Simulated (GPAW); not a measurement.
Consider Ge on a Si site in SiC (monolayer).

```cif
data_structure
_symmetry_space_group_name_H-M 'P 1'
_symmetry_Int_Tables_number 1
_cell_length_a 8.2018
_cell_length_b 8.2018
_cell_length_c 10.4000
_cell_angle_alpha 90.000
_cell_angle_beta 90.000
_cell_angle_gamma 60.000
_cell_volume 605.88
loop_
_atom_site_label
_atom_site_type_symbol
_atom_site_fract_x
_atom_site_fract_y
_atom_site_fract_z
_atom_site_occupancy
Ge1 Ge 0.00000 0.00000 0.50000 1
Si2 Si 0.28846 0.14255 0.50000 1
Si3 Si 0.14255 0.56899 0.50000 1
Si4 Si 0.56899 0.28846 0.50000 1
Si5 Si 0.43150 0.71123 0.50000 1
Si6 Si 0.85726 0.43150 0.50000 1
Si7 Si 0.71123 0.85726 0.50000 1
C8 C 0.19758 0.75247 0.50000 1
C9 C 0.47468 0.90359 0.50000 1
C10 C 0.33333 0.33333 0.50000 1
C11 C 0.75247 0.04996 0.50000 1
C12 C 0.62173 0.47467 0.50000 1
C13 C 0.04996 0.19758 0.50000 1
C14 C 0.90359 0.62173 0.50000 1
```

Absorber: atom 1, with 3 C at 1.86 Å (trigonal planar; the defect atom itself). Method: GPAW, PBE, excited-electron core hole (neutral cell), 14-atom cell with 8.2 Å between holes, 3×3×1 k points, dipole transitions, Gaussian full width 1.96 eV up to 4 eV, rising linearly to 3.5 eV at 25 eV.

Q: What does the Ge K edge look like?

Main maxima up to 20 eV above the zero (height): 0.2 eV (1.26), 5.4 eV (1.46), 9.8 eV (1.08) and 19.0 eV (1.69). A K edge sees empty p states; at this planar three-fold site the curve for the electric vector normal to the plane peaks at 0.2 eV, where it is mainly π* that absorbs: that direction carries over 70 % of the weight there. 

The Ge K spectrum (energy from the bottom of the conduction band, which holds the excited electron; intensity scaled to a mean of 1 over the first 20 eV):

| E (eV) | isotropic | ε ∥ x | ε ∥ z |
| --- | --- | --- | --- |
| -2.00 | 0.05 | 0.00 | 0.14 |
| -1.25 | 0.31 | 0.00 | 0.92 |
| -0.50 | 0.90 | 0.00 | 2.70 |
| 0.25 | 1.26 | 0.02 | 3.74 |
| 1.00 | 0.94 | 0.10 | 2.62 |
| 1.75 | 0.60 | 0.30 | 1.19 |
| 2.50 | 0.59 | 0.58 | 0.60 |
| 3.25 | 0.77 | 0.96 | 0.40 |
| 4.00 | 1.07 | 1.40 | 0.41 |
| 4.75 | 1.36 | 1.66 | 0.76 |
| 5.50 | 1.46 | 1.63 | 1.13 |
| 6.25 | 1.33 | 1.48 | 1.03 |
| 7.00 | 1.13 | 1.37 | 0.64 |
| 7.75 | 1.00 | 1.28 | 0.43 |
| 8.50 | 0.98 | 1.23 | 0.49 |
| 9.25 | 1.05 | 1.24 | 0.67 |
| 10.00 | 1.08 | 1.23 | 0.79 |
| 10.75 | 0.99 | 1.11 | 0.76 |
| 11.50 | 0.86 | 0.93 | 0.70 |
| 12.25 | 0.75 | 0.75 | 0.73 |
| 13.00 | 0.67 | 0.61 | 0.79 |
| 13.75 | 0.61 | 0.54 | 0.77 |
| 14.50 | 0.60 | 0.55 | 0.70 |
| 15.25 | 0.63 | 0.63 | 0.63 |
| 16.00 | 0.72 | 0.78 | 0.61 |
| 16.75 | 0.92 | 1.05 | 0.64 |
| 17.50 | 1.21 | 1.47 | 0.70 |
| 18.25 | 1.53 | 1.91 | 0.78 |
| 19.00 | 1.69 | 2.11 | 0.85 |
| 19.75 | 1.59 | 1.93 | 0.91 |
| 20.50 | 1.32 | 1.50 | 0.95 |

The script folds with a Gaussian, whereas the core hole's own line is a Lorentzian, so the onset is too steep and the first peak too high. Some eV above the zero the states pass the vacuum level, and features normal to the sheet may then be states of the box. In so small a cell the defects form an ordered array, and no site is far from one. Lifetime broadening is put in by hand, and intensities beyond about 20 eV depend on it and on the partial waves.

What the underlying runs cost (GPAW, PBE, Si6GeC7, 14 atoms, cutoff 400 eV), all on 4 MPI ranks of Arm Neoverse N1, shared host:

| run | k-mesh | spectrum's k-mesh | empty bands | core hole | wall time |
| --- | --- | --- | --- | --- | --- |
| SCF | 4×4×1 | – | – | – | 55 s |
| core-level spectrum | 3×3×1 | 3×3×1 | 170 | XCH | 2.8 min |

[Banner, clock and machine lines of the logs are left out without a mark of their own.]

[Logs are printed without paths, hosts, clocks, repeated set-up lines and the standing remarks that a program may print on its own settings, such as how far it seeks lower states.]

[Hosts, paths, dates, database ids (printed as entryN), source tags and the programs' standing remarks are cut or masked in the printed files.]

[Lists of maxima count a maximum above −3 eV only where it reaches 4 % of the highest in the window and stands out from its surroundings by 2 % of it (1.5 % where it reaches 55 %); shoulders and weaker maxima are passed over, and of the rest the first, up to two pre-edge ones and the few strongest are named.]
